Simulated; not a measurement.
# 1T-HgBr2 bilayer (AB) in a perpendicular field, part 4 of 4

Aim: how the 1T-HgBr2 bilayer (AB) screens a field along its normal, and what the field does to its bands. A positive field points along +c.

Plane-wave DFT, LDA, built-in PAW (the session's first sound run).

So far, gap on the k-mesh (eV): step 3 (single point, field 0, LDA) 1.76; step 10 (relaxing the atoms, k-mesh 12×12×1, field 0.1 V/Å, LDA) 1.74; step 11 (relaxing the atoms, k-mesh 12×12×1, field -0.1 V/Å, LDA) 1.74; step 13 (PBE spin-orbit, k-mesh 12×12×1, other threshold) 1.86; step 14 (PBE spin-orbit, k-mesh 12×12×1, field -0.2 V/Å) 1.74.

### 15. The same run with other settings: scf.mixing.preconditioner = "local_kerker"

This step: plane-wave DFT, LDA, built-in PAW.

A run with a changed input: it repeats the earlier run at 0.03 V/Å with scf.mixing.preconditioner to local_kerker.

Input file input.yaml:

```yaml
crystal:
  lattice:
    - [3.9765482592, 0.0, 0.0]
    - [-1.9882741296, 3.4437918118, 0.0]
    - [0.0, 0.0, 27.1716309667]
  atoms:
    - { symbol: Br, position: [0.6666666667, 0.3333333333, 0.3312278167] }
    - { symbol: Hg, position: [0.0, 0.0, 0.388604556] }
    - { symbol: Br, position: [0.3333333333, 0.6666666667, 0.4460840698] }
    - { symbol: Br, position: [0.0, 0.0, 0.5539159302] }
    - { symbol: Hg, position: [0.3333333333, 0.6666666667, 0.611395444] }
    - { symbol: Br, position: [0.6666666667, 0.3333333333, 0.6687721833] }
kpoints:
  mp_grid: { grid: [18, 18, 1] }
  band_path:
    path: [[0, 0, 0], [0.5, 0, 0], [0.33333333, 0.33333333, 0], [0, 0, 0]]
    npoints: 16
hamiltonian:
  xc: lda
scf:
  occupations: { method: fermi_dirac, width: 0.02585 }
  convergence: { dr2_threshold: 1.0e-10 }
  mixing: { preconditioner: local_kerker }
efield:
  axis: 3
  dipole_correction: true
  ramp_position: 0.97
  ramp_width: 0.06
  amplitude: 0.03
output:
  write_potential: true
  write_density: true
  volumetric_format: npy
```

Launch:

```bash
$ dft run input.yaml --threads 4 --pin off --max-ram 12288MiB --backend cpu --events-out ev --progress --plain --runs-dir out
```

Numbers of over 12 decimals in the logs are rounded to 6 here.

What it wrote:

```text
[...]
Crystal: 6 atoms, lattice volume = 372.099 Å³
Basis set: ecut = 420 eV, 7339 PW (Γ)
Bands: 41, of which v1, the nominal top of the filled ones, is band 34 counted from 1 (33 counted from 0)
Symmetry: 6 space group operations
k-points: 37 of 324 (time reversal used)
[...]
SCF iter   1: F=—  HF=-37823.592353 eV  |F-HF|=—  |Δ(HF+E_count)|=         —  Δρ=1.95e-2  dr2=3.32e0  ethr=3.10e-3  p=0.025 e·Å  D=1.22e-2 V/Å  ΔV_dip=-0.33 eV  dr2_dipole=6.80e-5  V_vac-E_F(+/−)=5.89/5.47 eV  ⟨swp⟩=13.5  Hψ=8660  notcnv=0
[...]
SCF iter  14: F=-37822.612821 eV  HF=-37822.612821 eV  |F-HF|=1.60e-10  |Δ(HF+E_count)|=   1.35e-9  Δρ=6.54e-8  dr2=6.49e-11  ethr=1.00e-12  p=0.022 e·Å  D=1.06e-2 V/Å  ΔV_dip=-0.29 eV  dr2_dipole=1.17e-11  V_vac-E_F(+/−)=6.22/5.76 eV  ⟨swp⟩=18.7  Hψ=5388  notcnv=0
[...]
SCF 1 converged in 14 iterations: F = -37822.612821 eV  dr2 = 6.49e-11
[...]
SCF converged after 14 iterations
Stability not checked: this state was not tested for a lower state beside it, because the mixer in use, unlike msr1, does not test its closes by its own steps (another_mixer; see scf.mixing.algorithm and scf.lower_state_search)
Free energy (F): -37822.612821 eV
[...]
Internal energy: -37822.612821 eV  (E = F + TS)
E sigma→0 (E₀):  -37822.612821 eV
Fermi energy:    -0.493624 eV
Dipole field:    D = 0.010560 V/Å  (p = 0.021716 e·Å, saw-weighted, corrected)
Work function:   not extracted (applied field tilts the vacuum); planar V_es + V_field profile in the machine report
[...]
--- Band table (eV; the first three rows and the last of 37) ---
  k-point 0: bands = [... 30 lower, -1.5088, -1.5088, -1.4031, -1.4031, 0.3544, 1.1508, 3.2913, 3.3361, ... 3 higher]
  k-point 1: bands = [... 30 lower, -1.6037, -1.5252, -1.5110, -1.4143, 0.4836, 1.2048, 3.4252, 3.4766, ... 3 higher]
  k-point 2: bands = [... 30 lower, -1.8377, -1.7365, -1.5663, -1.4417, 0.7897, 1.3249, 3.7606, 3.8415, ... 3 higher]
  k-point 36: bands = [... 30 lower, -2.1270, -2.0005, -1.9664, -1.8364, 1.4774, 1.5154, 5.1658, 5.4896, ... 3 higher]
```

Run time: 24 s. Hardware: 4 threads of Arm Neoverse V2, shared host; peak memory 0.97 GiB.

Numbers from this step:

* gap on the k-mesh: 1.758 eV
* dipole along the normal: 0.02172 e·Å
* gap along the path: 1.758 eV
* smallest direct gap along the path: 1.758 eV
* gap, the smaller of path and mesh: 1.758 eV

Electronic bands along the path, in eV, zero at the Fermi level of the run, which the smearing sets inside the gap:

```tsv
point	band 31	band 32	band 33	band 34	band 35	band 36	band 37	band 38
Γ	-1.02	-1.02	-0.91	-0.91	0.85	1.64	3.78	3.83
halfway	-1.92	-1.24	-1.18	-1.01	1.82	1.91	4.51	4.98
M	-1.54	-1.22	-1.06	-1.00	1.16	1.61	4.35	4.84
halfway	-1.58	-1.56	-1.27	-1.13	1.58	1.91	5.10	5.52
K	-1.63	-1.51	-1.47	-1.34	1.97	2.01	5.66	5.98
halfway	-1.64	-1.58	-1.34	-1.06	1.90	2.04	5.28	5.45
Γ	-1.02	-1.02	-0.91	-0.91	0.85	1.64	3.78	3.83
```

```tsv
quantity	this run	earlier run	difference
dipole along the normal (e·Å)	0.02172	0.02172	-7.7e-6
gap along the path (eV)	1.758	1.758	4.0e-6
smallest direct gap along the path (eV)	1.758	1.758	4.0e-6
gap on the k-mesh (eV)	1.758	1.758	3.3e-6
```

Nothing in the table moves by 0.01 in its unit (for the dipole 0.5 % and 5e-5 e·Å). The run took 14 SCF cycles against 12.

The path shows a direct gap of 1.76 eV (valence top at Γ, conduction bottom at Γ).

### 16. A changed input

Another changed input: it repeats the earlier run at 0.03 V/Å with efield.ramp_width from 0.06 to 0.15 and efield.dipole_correction from true to false.

Changes to input.yaml since step 15:

```diff
@@ -22,8 +22,7 @@
   convergence: { dr2_threshold: 1.0e-10 }
-  mixing: { preconditioner: local_kerker }
 efield:
   axis: 3
-  dipole_correction: true
+  dipole_correction: false
   ramp_position: 0.97
-  ramp_width: 0.06
+  ramp_width: 0.15
   amplitude: 0.03
```

What it wrote:

```text
[...]
Crystal: 6 atoms, lattice volume = 372.099 Å³
Basis set: ecut = 420 eV, 7339 PW (Γ)
Bands: 41, of which v1, the nominal top of the filled ones, is band 34 counted from 1 (33 counted from 0)
Symmetry: 6 space group operations
k-points: 37 of 324 (time reversal used)
[...]
SCF iter   1: F=—  HF=-37822.618327 eV  |F-HF|=—  |Δ(HF+E_count)|=         —  Δρ=3.63e-3  dr2=3.78e-2  ethr=1.77e-3  p=-0.001 e·Å  V_vac-E_F(+/−)=6.44/5.76 eV  ⟨swp⟩=16.3  Hψ=9490  notcnv=0  defer=6
[...]
SCF iter  10: F=-37822.612998 eV  HF=-37822.612998 eV  |F-HF|=5.09e-11  |Δ(HF+E_count)|=  5.97e-10  Δρ=1.03e-7  dr2=6.02e-11  ethr=1.00e-12  p=0.034 e·Å  V_vac-E_F(+/−)=6.34/5.75 eV  ⟨swp⟩=15.4  Hψ=6145  notcnv=0
[...]
SCF 1 converged in 10 iterations: F = -37822.612998 eV  dr2 = 6.02e-11
[...]
SCF converged after 10 iterations
Free energy (F): -37822.612998 eV
[...]
Internal energy: -37822.612998 eV  (E = F + TS)
E sigma→0 (E₀):  -37822.612998 eV
Fermi energy:    -0.528754 eV
Dipole field:    D = 0.016305 V/Å  (p = 0.033530 e·Å, saw-weighted)
Work function:   not extracted (applied field tilts the vacuum); planar V_es + V_field profile in the machine report
[...]
--- Band table (eV; the first three rows and the last of 37) ---
  k-point 0: bands = [... 30 lower, -1.5501, -1.5501, -1.4352, -1.4352, 0.3170, 1.1147, 3.2450, 3.3089, ... 3 higher]
  k-point 1: bands = [... 30 lower, -1.6454, -1.5663, -1.5426, -1.4466, 0.4462, 1.1688, 3.3796, 3.4486, ... 3 higher]
  k-point 2: bands = [... 30 lower, -1.8777, -1.7695, -1.6069, -1.4745, 0.7520, 1.2891, 3.7174, 3.8110, ... 3 higher]
  k-point 36: bands = [... 30 lower, -2.1657, -2.0464, -1.9938, -1.8711, 1.4303, 1.4890, 5.1284, 5.4421, ... 3 higher]
```

It took 22 s on 4 threads; peak memory 0.98 GiB.

```tsv
quantity	this run	earlier run	difference
dipole along the normal (e·Å)	0.03353	0.02172	0.012
gap along the path (eV)	1.752	1.758	-0.0053
smallest direct gap along the path (eV)	1.752	1.758	-0.0053
gap on the k-mesh (eV)	1.752	1.758	-0.0053
```

With the dipole correction off, the periodic images add a field of their own to the typed one.

What moves beyond 0.01 in its unit (for the dipole 0.5 % and 5e-5 e·Å): dipole along the normal (+0.0118 e·Å).

These numbers are not those of the isolated slab.

### 17. Results

| Quantity | Value |
| --- | --- |
| gap without field | 1.76 eV |
| ionisation energy, upper face | 6.92 eV |
| electron affinity, upper face | 5.15 eV |
| equivalent conductor thickness, atoms held | 9.57 Å |
| equivalent conductor thickness, atoms relaxed | 10.0 Å |

**Reading.** The induced dipole equals that of a perfect conductor 9.57 Å thick, while the outer atoms lie 9.17 Å apart; an out-of-plane ε follows only once a thickness t is chosen, by 1 − 1/ε = 9.57 Å / t. The gap goes from 1.76 eV to 1.61 eV at -0.25 V/Å. Letting the atoms follow the field adds 0.48 Å to the equivalent conductor thickness: the ionic part of the response. With the field reversed the gap is 1.61 eV at 0.25 V/Å. Semilocal functionals give gaps that are too small, and excitons are not included. The field series itself is without spin-orbit coupling.

[Logs are printed without paths, hosts, clocks, repeated set-up lines and the standing remarks that a program may print on its own settings, such as how far it seeks lower states.]

[Hosts, paths, dates, database ids (printed as entryN), source tags and the programs' standing remarks are cut or masked in the printed files.]

[Maps of the electrostatic potential energy from the program leave out the sawtooth potential of an applied field or a dipole correction, so their vacuum need not be flat; planar profiles and work functions include it.]
